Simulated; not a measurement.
# Changing one interface of Au/MgO/Ag, part 3 of 6

Aim: how does a layer inserted at one face change the conductance of Au/MgO/Ag? The lower electrode is Au fcc(111), the upper one Ag fcc(111); the barrier is MgO rock salt(111) (O and Mg faces). In the first transport cell, after relaxation, the nearest pair of electrode and barrier is Au–O at 2.10 Å, along the normal, at the lower face and Ag–Mg at 2.68 Å, along the normal, at the upper one. Added layers are forced onto the same net, whatever their own spacing. All share a net of side 3.005 Å, which strains the lower electrode by +2.2 %, the upper one by +2.4 % and the barrier by +0.0 %, against typed lattice constants near PBE's. The first steps treat the bulk electrodes alone.

PBE DFT, plane waves, PAW files (the session's first sound run).

So far. Step 4 (Relaxing the interfaces, 14 atoms, spin none, start …): The largest force component on a free atom ends at 0.024 eV/Å. The work functions of the outer faces are 5.08 and 4.36 eV.

## (5) The open system: T(E), inserted clean, atomic planes in the barrier 6

This step: PBE DFT, plane waves, PAW files; ballistic transmission by layer matching between semi-infinite leads.

System of this step: Au/MgO/Ag. The cell holds 22 atoms: 8 Au, 3 O, 3 Mg and 8 Ag. Cell: a = 3.005 Å, b = 3.005 Å, c = 57.361 Å, α = 90.0°, β = 90.0°, γ = 120.0°. Regions: left electrode, 8 atoms (8 Au); barrier, 6 atoms (3 O and 3 Mg); right electrode, 8 atoms (8 Ag). Vacuum lies along c.

The relaxed core is set between ideal electrode layers (this cell holds 6 atomic planes between the electrodes; where that differs from the relaxed slab, whole periods were copied in or cut out without a new relaxation), which the solver continues as semi-infinite leads. A wide energy window on a coarse mesh (18×18) shows where the Fermi level lies against the barrier's bands; the projected density of states shows how far the metals' states reach in.

input.yaml

```yaml
crystal:
  lattice:
    - [3.005, 0.0, 0.0]
    - [-1.5025, 2.6024063384, 0.0]
    - [0.0, 0.0, 57.3612391973]
  atoms:
    - { symbol: Au, position: [0.66666667, 0.33333333, 0.1220336258] }
    - { symbol: Au, position: [0.0, 0.0, 0.1626287117] }
    - { symbol: Au, position: [0.33333333, 0.66666667, 0.2032237977] }
    - { symbol: Au, position: [0.66666667, 0.33333333, 0.2438188836] }
    - { symbol: Au, position: [0.0, 0.0, 0.2844139695] }
    - { symbol: Au, position: [0.33333333, 0.66666667, 0.3250090554] }
    - { symbol: Au, position: [0.66666667, 0.33333333, 0.3656041413] }
    - { symbol: Au, position: [0.0, 0.0, 0.4054079104] }
    - { symbol: O, position: [0.0, 0.0, 0.4419693266] }
    - { symbol: Mg, position: [0.33333333, 0.66666667, 0.4571498564] }
    - { symbol: O, position: [0.66666667, 0.33333333, 0.4836635928] }
    - { symbol: Mg, position: [0.0, 0.0, 0.5007879905] }
    - { symbol: O, position: [0.33333333, 0.66666667, 0.5272064489] }
    - { symbol: Mg, position: [0.66666667, 0.33333333, 0.5446690022] }
    - { symbol: Ag, position: [0.66666667, 0.33333333, 0.5913963987] }
    - { symbol: Ag, position: [0.0, 0.0, 0.6327146592] }
    - { symbol: Ag, position: [0.33333333, 0.66666667, 0.673589945] }
    - { symbol: Ag, position: [0.66666667, 0.33333333, 0.7144652308] }
    - { symbol: Ag, position: [0.0, 0.0, 0.7553405167] }
    - { symbol: Ag, position: [0.33333333, 0.66666667, 0.7962158025] }
    - { symbol: Ag, position: [0.66666667, 0.33333333, 0.8370910884] }
    - { symbol: Ag, position: [0.0, 0.0, 0.8779663742] }
kpoints:
  mp_grid: { grid: [12, 12, 1] }
scf:
  occupations: { method: fermi_dirac, width: 0.1 }
  max_iter: 150
hamiltonian:
  xc: pbe
output:
  transmission:
    kmesh: [18, 18]
    e_range: [-3, 3]
    de: 0.1
    leads: [[3, 4], [18, 19]]
  dos: { projected: true, e_range: [-6, 5], de: 0.05 }
  write_potential: true
  write_density: true
  volumetric_format: npy
```

Run with:

```
$ dft run input.yaml --threads 4 --pin off --max-ram 12288MiB --backend cpu --events-out ev --progress --plain --runs-dir out
```

Numbers of over 12 decimals in the logs are rounded to 6 here.

The log of the run:

```text
[...]
Crystal: 22 atoms, lattice volume = 448.578 Å³
Basis set: ecut = 420 eV, 8483 PW (Γ)
Bands: 212, of which v1, the nominal top of the filled ones, is band 176 counted from 1 (175 counted from 0)
Symmetry: 6 space group operations
[...]
k-points: 19 of 144 (time reversal used)
[...]
SCF iter   1: F=—  HF=-173399.059488 eV  |F-HF|=—  |Δ(HF+E_count)|=         —  Δρ=1.38e-2  dr2=2.89e2  ethr=1.77e-3  ⟨swp⟩=6.0  Hψ=15098  notcnv=0  defer=231
[...]
SCF iter  11: F=-173397.681605 eV  HF=-173397.681605 eV  |F-HF|=4.31e-9  |Δ(HF+E_count)|=   7.74e-9  Δρ=7.54e-7  dr2=5.70e-9  ethr=2.84e-11  ⟨swp⟩=13.2  Hψ=16720  notcnv=0
SCF 1 converged in 11 iterations: F = -173397.681605 eV  dr2 = 5.70e-9
[...]
transmission: 195 of 1924 steps passed
transmission: 387 of 1924 steps passed
[...]
transmission: 1924 of 1924 steps passed
WARN: The output density's exchange-correlation potential varies sharply where the density is thin. Do not read a vacuum level from v_tot or v_xc, or from such a field of the output density. On a cell that repeats whose density bears no net charge and no dipole along the vacuum's axis use v_es (v_loc + v_h of the components); under efield.dipole_correction with no amplitude use v_es + v_field, which holds any externa [...]
SCF converged after 11 iterations
Free energy (F): -173397.681605 eV
[...]
Internal energy: -173397.527524 eV  (E = F + TS)
E sigma→0 (E₀):  -173397.604564 eV
Entropy (-TS):   -0.154081 eV (-7.004 meV/atom)
Fermi energy:    11.484510 eV
[...]
--- Band table (eV; the first three rows and the last of 19) ---
  k-point 0: bands = [... 172 lower, 9.4512, 9.4512, 9.5118, 9.5118, 9.6157, 9.6461, 9.6461, 10.3458, ... 32 higher]
  k-point 1: bands = [... 172 lower, 9.2458, 9.4273, 9.4328, 9.5047, 9.6595, 9.9640, 10.0668, 10.7321, ... 32 higher]
  k-point 2: bands = [... 172 lower, 9.3272, 9.5240, 9.6947, 9.7313, 9.9316, 10.3465, 10.7501, 10.8420, ... 32 higher]
  k-point 18: bands = [... 172 lower, 14.0527, 14.0625, 14.1029, 14.1546, 14.2673, 14.3065, 14.3588, 14.4447, ... 32 higher]
--- Transmission ---
  basis      : 61 plane waves across, 52 finite elements along
  points     : 37, standing for a mesh of 18 x 18
  energies   : 61 from -3.000000 to 3.000000 eV about the Fermi level, 0.100000 eV apart; the leads are filled to 0.000000 eV, and channels, transmission and decay are at 0.000000 eV
  crystal 0  : Au1, at the sites [3, 4], period 2.3286 Å, over 16.30 Å; its Hamiltonian steps by up to 34.7 meV: too much for a lead, lay more layers or, if its atoms are ordered, name the step of that order
    offset         : up to 0.0000 Å between an atom of the period and one for which it stands
    channels       : 8.240741e-1 a spin
    conductance    : none, the energies end too early or step too widely for 300 K: set another output.transmission.e_range or a lower de, or, where they end at an eighth of basis.ecutwfc, a higher one
    slowest decay  : 0.0753 /Å at (0.0000, 0.0000)
  crystal 1  : Ag1, at the sites [18, 19], period 2.3447 Å, over 16.41 Å; its Hamiltonian steps by up to 25.6 meV: too much for a lead, lay more layers or, if its atoms are ordered, name the step of that order
[...]
channels       : 8.271605e-1 a spin
[...]
slowest decay  : 0.2469 /Å at (0.4444, 0.1111)
  junction   : crystal 0 to crystal 1, 14.45 to 41.46 Å
    transmission   : 1.712605e-3 a spin
[...]
```

Wall time 2.4 min (4 threads of Arm Neoverse V2, shared host); peak memory 3.2 GiB.

This step gave:

```yaml
free_energy: -173397.6816 eV
fermi_energy: 11.48 eV
level_to_which_the_leads_are_filled: 0 eV from the Fermi level
transmission_at_the_fermi_level_a_spin_zone_mean: 0.001713
channels_of_the_lower_lead: 0.8241
channels_of_the_upper_lead: 0.8272
potential_step_in_the_lower_lead: 34.7 meV
potential_step_in_the_upper_lead: 25.6 meV
```

One spin. Table of transmission, zone mean by energy, zero at the Fermi level:

| energy (eV) | transmission, zone mean |
| --- | --- |
| -3.00 | 0.110 |
| -2.70 | 0.0770 |
| -2.40 | 0.0423 |
| -2.10 | 0.0214 |
| -1.90 | 0.0249 |
| -1.60 | 0.0470 |
| -1.30 | 0.0279 |
| -1.00 | 0.0213 |
| -0.70 | 0.0203 |
| -0.40 | 0.00271 |
| -0.10 | 0.00199 |
| 0.00 | 0.00171 |
| 0.10 | 0.00149 |
| 0.40 | 0.00119 |
| 0.70 | 9.1e-4 |
| 1.00 | 7.3e-4 |
| 1.30 | 6.4e-4 |
| 1.60 | 6.1e-4 |
| 1.90 | 6.2e-4 |
| 2.10 | 6.5e-4 |
| 2.40 | 0.00111 |
| 2.70 | 8.0e-4 |
| 3.00 | 6.3e-4 |

One spin. The open channels, zone mean by energy, zero at the Fermi level:

| energy (eV) | lower lead | upper lead |
| --- | --- | --- |
| -3.00 | 1.97 | 2.13 |
| -2.80 | 1.80 | 1.11 |
| -2.60 | 1.76 | 0.392 |
| -2.40 | 1.74 | 0.466 |
| -2.20 | 2.07 | 0.503 |
| -2.00 | 2.15 | 0.522 |
| -1.80 | 1.45 | 0.522 |
| -1.60 | 0.568 | 0.577 |
| -1.30 | 0.614 | 0.651 |
| -1.10 | 0.670 | 0.651 |
| -0.90 | 0.670 | 0.670 |
| -0.70 | 0.679 | 0.707 |
| -0.50 | 0.827 | 0.781 |
| -0.30 | 0.827 | 0.818 |
| -0.10 | 0.824 | 0.827 |
| 0.00 | 0.824 | 0.827 |
| 0.10 | 0.824 | 0.827 |
| 0.30 | 0.880 | 0.824 |
| 0.50 | 0.917 | 0.917 |
| 0.70 | 0.917 | 0.917 |
| 0.90 | 0.898 | 0.898 |
| 1.10 | 0.917 | 0.880 |
| 1.30 | 0.944 | 0.880 |
| 1.60 | 0.944 | 0.917 |
| 1.80 | 0.907 | 0.870 |
| 2.00 | 0.852 | 0.870 |
| 2.20 | 0.870 | 0.815 |
| 2.40 | 0.907 | 0.759 |
| 2.60 | 0.991 | 0.722 |
| 2.80 | 0.972 | 0.741 |
| 3.00 | 1.01 | 0.667 |

Transmission over k1 and k2. At 0.0000 eV from the Fermi level.

Ten even steps from '0' (0.00 × 1e-2) to '9' (1.27 × 1e-2):
```
200000000020000000
301100001103000000
001100000110000000
000000000000000000
000000111000000000
000001344310000000
300001489841000030
201001497794100102
101100387078300110
220100149779410010
303000014898410000
000000001344310000
000000000011100000
000000000000000000
000000001100000110
300000030110000110
200000002000000000
123000032123000032
```
Columns: k1 (b1) from -0.5 to 0.444; rows upwards: k2 (b2) from -0.5 to 0.444.

Open channels of the lower lead over k1 and k2. At 0.0000 eV from the Fermi level.

Ten even steps from '_' (0.00) to '@' (1.00):
```
@@@@@@@@@@@@@@@@@@@@@@______________
@@@@@@@@@@@@@@@@@@@@@@@@____________
@@@@@@@@@@@@@@@@@@@@@@@@@@__________
@@@@@@@@@@@@@@@@@@@@@@@@@@@@________
@@@@@@@@@@@@@@@@@@@@@@@@@@@@@@______
@@@@@@@@@@@@@@@@@@@@@@@@@@@@@@@@____
@@@@@@@@@@@@@@@@@@@@@@@@@@@@@@@@@@__
@@@@@@@@@@@@@@@@@@@@@@@@@@@@@@@@@@@@
@@@@@@@@@@@@@@@@@@__@@@@@@@@@@@@@@@@
@@@@@@@@@@@@@@@@@@@@@@@@@@@@@@@@@@@@
@@__@@@@@@@@@@@@@@@@@@@@@@@@@@@@@@@@
@@____@@@@@@@@@@@@@@@@@@@@@@@@@@@@@@
@@______@@@@@@@@@@@@@@@@@@@@@@@@@@@@
@@________@@@@@@@@@@@@@@@@@@@@@@@@@@
@@__________@@@@@@@@@@@@@@@@@@@@@@@@
@@____________@@@@@@@@@@@@@@@@@@@@@@
@@______________@@@@@@@@@@@@@@@@@@@@
@@@@@@@@@@@@@@@@@@@@@@@@@@@@@@@@@@@@
```
Columns: k1 (b1) from -0.5 to 0.444; rows upwards: k2 (b2) from -0.5 to 0.444.

Open channels of the upper lead over k1 and k2. At 0.0000 eV from the Fermi level.

Ten even steps from '0' (0.00) to '9' (1.00):
```
999999999990000000
999999999999000000
999999999999900000
999999999999990000
999999999999999000
999999999999999900
999999999999999990
999999999999999999
999999999999999999
999999999999999999
909999999999999999
900999999999999999
900099999999999999
900009999999999999
900000999999999999
900000099999999999
900000009999999999
999999999999999999
```
Columns: k1 (b1) from -0.5 to 0.444; rows upwards: k2 (b2) from -0.5 to 0.444.

Projected DOS an atom over height of the atomic layer and energy from the Fermi level. Layers: Au Au Au Au Au Au Au Au O Mg O Mg O Mg Ag Ag Ag Ag Ag Ag Ag Ag; projections on atoms miss part of the total, and the computed bands can run out at the top of the range; a column is the mean of 2 neighbouring layers, the last of those left over.

Ten even steps from '_' (0.00 states/eV) to '@' (4.30 states/eV), each cell a mean:
```
______________________
______________________
______________________
______________________
______________________
______________________
______________________
______________________
______________________
______________________
______..______________
______..::____________
______....____________
====--==..____________
**==++==__..__________
++======__::__::++++++
++======__::__######@@
**++++++....::%%####%%
++++++++....::@@%%%%@@
==++++==..__..##******
==----==____..%%######
--====--____..--====::
```
Columns: height of the atomic layer (Å) from 8.16 to 49.2 (not evenly spaced); rows upwards: energy from the Fermi level (eV) from -6 to 5.

At the Fermi level the transmission is 0.0017, as a zone mean for one spin on this coarse mesh. At the Fermi level the layers of this cell's barrier hold from 9.9e-4 to 0.22 states an eV and atom. In the worse lead the potential repeats within 35 meV, which the program flags as too much for a lead, so G carries that doubt.

## (6) Conductance on a fine mesh, inserted clean, atomic planes in the barrier 6

The conductance needs T(E) within ten thermal energies of the Fermi level, on steps under 1.5 kT, and a finer mesh (36×36), since the current can rest on few wavevectors.

input.yaml, as its differences from that of step 5:

```diff
@@ -37,9 +37,5 @@
   transmission:
-    kmesh: [18, 18]
-    e_range: [-3, 3]
-    de: 0.1
+    kmesh: [36, 36]
+    e_range: [-0.26, 0.27]
+    de: 0.0375
     leads: [[3, 4], [18, 19]]
-  dos: { projected: true, e_range: [-6, 5], de: 0.05 }
-  write_potential: true
-  write_density: true
-  volumetric_format: npy
```

The log of the run:

```text
[...]
Crystal: 22 atoms, lattice volume = 448.578 Å³
Basis set: ecut = 420 eV, 8483 PW (Γ)
Bands: 212, of which v1, the nominal top of the filled ones, is band 176 counted from 1 (175 counted from 0)
Symmetry: 6 space group operations
[...]
k-points: 19 of 144 (time reversal used)
[...]
SCF iter   1: F=—  HF=-173399.059488 eV  |F-HF|=—  |Δ(HF+E_count)|=         —  Δρ=1.38e-2  dr2=2.89e2  ethr=1.77e-3  ⟨swp⟩=6.0  Hψ=15098  notcnv=0  defer=231
[...]
SCF iter  11: F=-173397.681605 eV  HF=-173397.681605 eV  |F-HF|=4.31e-9  |Δ(HF+E_count)|=   7.74e-9  Δρ=7.54e-7  dr2=5.70e-9  ethr=2.84e-11  ⟨swp⟩=13.2  Hψ=16720  notcnv=0
SCF 1 converged in 11 iterations: F = -173397.681605 eV  dr2 = 5.70e-9
[...]
transmission: 522 of 5207 steps passed
transmission: 1043 of 5207 steps passed
[...]
transmission: 5207 of 5207 steps passed
SCF converged after 11 iterations
Free energy (F): -173397.681605 eV
[...]
Internal energy: -173397.527524 eV  (E = F + TS)
E sigma→0 (E₀):  -173397.604564 eV
Entropy (-TS):   -0.154081 eV (-7.004 meV/atom)
Fermi energy:    11.484510 eV
[...]
--- Band table (eV; the first three rows and the last of 19) ---
  k-point 0: bands = [... 172 lower, 9.4512, 9.4512, 9.5118, 9.5118, 9.6157, 9.6461, 9.6461, 10.3458, ... 32 higher]
  k-point 1: bands = [... 172 lower, 9.2458, 9.4273, 9.4328, 9.5047, 9.6595, 9.9640, 10.0668, 10.7321, ... 32 higher]
  k-point 2: bands = [... 172 lower, 9.3272, 9.5240, 9.6947, 9.7313, 9.9316, 10.3465, 10.7501, 10.8420, ... 32 higher]
  k-point 18: bands = [... 172 lower, 14.0527, 14.0625, 14.1029, 14.1546, 14.2673, 14.3065, 14.3588, 14.4447, ... 32 higher]
--- Transmission ---
  basis      : 61 plane waves across, 41 finite elements along
  points     : 127, standing for a mesh of 36 x 36
  filling    : by the input's occupations and mesh, since the crystals that have channels conduct as metals do. If one of these is a semiconductor, that mesh has misplaced its level
[...]
filled         : 24.4 meV under the level at which it is neutral
    channels       : 8.541667e-1 a spin
    conductance    : 8.4555e14 S/m² at 300 K; may be off by some 0.0 % by where its bands' edges are placed, 2.6 % from the k-mesh, 0.0 % from the distance to neutral
    slowest decay  : 0.0577 /Å at (0.0278, 0.0000)
[...]
filled         : 61.7 meV under the level at which it is neutral
    channels       : 8.595679e-1 a spin
[...]
slowest decay  : 0.2462 /Å at (0.4444, 0.1111)
  junction   : crystal 0 to crystal 1, 14.45 to 41.46 Å
    transmission   : 1.738857e-3 a spin
    conductance    : 1.7182e12 S/m² at 300 K (1.7031e12 on every other point, 1.7192e12 on every other energy)
    error estimate : 0.1 % from the energy spacing and 0.0 % from band edges of the leads and from resonances (wavevectors taken as independent; lower de), 8.4 % from the k-mesh, 10.4 % from the steps of its leads' Hamiltonians or their offsets (lay more layers), 6.6 % from the distance to neutral
    resistance     : 5.8082e-1 Ω µm² beyond half of each lead's own
```

Elapsed: 2.2 min, on 4 threads; peak memory 2.8 GiB.

This step gave:

```
transmission at the Fermi level (a spin, zone mean) : 0.001739
channels of the lower lead                          : 0.8542
channels of the upper lead                          : 0.8596
ballistic conductance of the lower lead             : 8.46e14 S/m²
ballistic conductance of the upper lead             : 8.44e14 S/m²
junction conductance                                : 1.72e12 S/m²
error estimates by source, in the log's order       : 0.1, 0, 8.4, 10.4, 6.6 %
resistance-area product beyond the leads            : 0.5808 Ω um²
```

One spin. The transmission, zone mean by energy, zero at the Fermi level:

| energy (eV) | transmission, zone mean |
| --- | --- |
| -0.260 | 0.00254 |
| -0.223 | 0.00235 |
| -0.185 | 0.00217 |
| -0.147 | 0.00201 |
| -0.110 | 0.00191 |
| -0.072 | 0.00184 |
| -0.035 | 0.00179 |
| 0.003 | 0.00174 |
| 0.040 | 0.00167 |
| 0.077 | 0.00159 |
| 0.115 | 0.00152 |
| 0.152 | 0.00144 |
| 0.190 | 0.00140 |
| 0.228 | 0.00135 |
| 0.265 | 0.00131 |

One spin. The open channels, zone mean by energy, zero at the Fermi level:

| energy (eV) | lower lead | upper lead |
| --- | --- | --- |
| -0.260 | 0.794 | 0.790 |
| -0.223 | 0.794 | 0.799 |
| -0.185 | 0.822 | 0.809 |
| -0.147 | 0.831 | 0.818 |
| -0.110 | 0.845 | 0.832 |
| -0.072 | 0.854 | 0.832 |
| -0.035 | 0.854 | 0.841 |
| 0.003 | 0.854 | 0.860 |
| 0.040 | 0.854 | 0.860 |
| 0.077 | 0.850 | 0.860 |
| 0.115 | 0.850 | 0.860 |
| 0.152 | 0.845 | 0.859 |
| 0.190 | 0.859 | 0.859 |
| 0.228 | 0.868 | 0.854 |
| 0.265 | 0.873 | 0.854 |

Transmission over k1 and k2. At 0.0025 eV from the Fermi level.

Values in units of 1e-2, 12 rows by 16 columns, each cell a mean:
```
0.5 0.2 0.1 0.0 0.0 0.0 0.0 0.3 0.3 0.2 0.1 0.0 0.0 0.0 0.0 0.1
0.1 0.1 0.2 0.1 0.0 0.0 0.1 0.2 0.2 0.1 0.1 0.0 0.0 0.0 0.0 0.1
0.0 0.0 0.1 0.1 0.1 0.0 0.0 0.1 0.1 0.1 0.0 0.0 0.0 0.0 0.0 0.0
0.0 0.0 0.0 0.0 0.1 0.3 0.4 0.4 0.2 0.1 0.0 0.0 0.0 0.0 0.0 0.0
0.2 0.1 0.1 0.0 0.2 0.6 1.1 1.2 0.9 0.4 0.1 0.0 0.1 0.1 0.2 0.1
0.4 0.1 0.2 0.1 0.1 0.5 1.2 0.6 0.5 1.1 0.5 0.1 0.1 0.2 0.1 0.4
0.3 0.3 0.1 0.1 0.1 0.2 0.7 1.1 0.7 1.1 0.9 0.3 0.1 0.1 0.1 0.2
0.2 0.1 0.1 0.0 0.0 0.0 0.1 0.5 0.8 0.9 0.7 0.3 0.0 0.0 0.0 0.0
0.0 0.0 0.0 0.0 0.0 0.0 0.0 0.1 0.2 0.2 0.2 0.1 0.1 0.0 0.0 0.0
0.0 0.0 0.0 0.0 0.0 0.0 0.1 0.1 0.1 0.1 0.0 0.0 0.1 0.2 0.1 0.0
0.2 0.0 0.0 0.0 0.0 0.0 0.2 0.1 0.2 0.1 0.0 0.0 0.1 0.1 0.2 0.1
0.2 0.2 0.1 0.0 0.0 0.1 0.2 0.4 0.3 0.2 0.1 0.0 0.0 0.0 0.2 0.5
```
Columns: k1 (b1) from -0.5 to 0.472; rows upwards: k2 (b2) from -0.5 to 0.472.

G = 1.7e12 S/m² (1/G = 0.582 Ω µm²). The largest error estimate is 10 %, from the leads' potential steps. In the worse lead the potential repeats within 35 meV, which the program flags as too much for a lead, so G carries that doubt. By hand, Landauer's formula with T at one energy: G = (e²/h) ΣT / A = 3.874e-5 S × 0.00348 / 7.820 Å² = 1.7e12 S/m², with T summed over both spins. The printed value averages T over the Fermi window and is 1.00 times this.

(Continued in part 4 of 6.)

[Logs are printed without paths, hosts, clocks, repeated set-up lines and the standing remarks that a program may print on its own settings, such as how far it seeks lower states.]

[Hosts, paths, dates, database ids (printed as entryN), source tags and the programs' standing remarks are cut or masked in the printed files.]
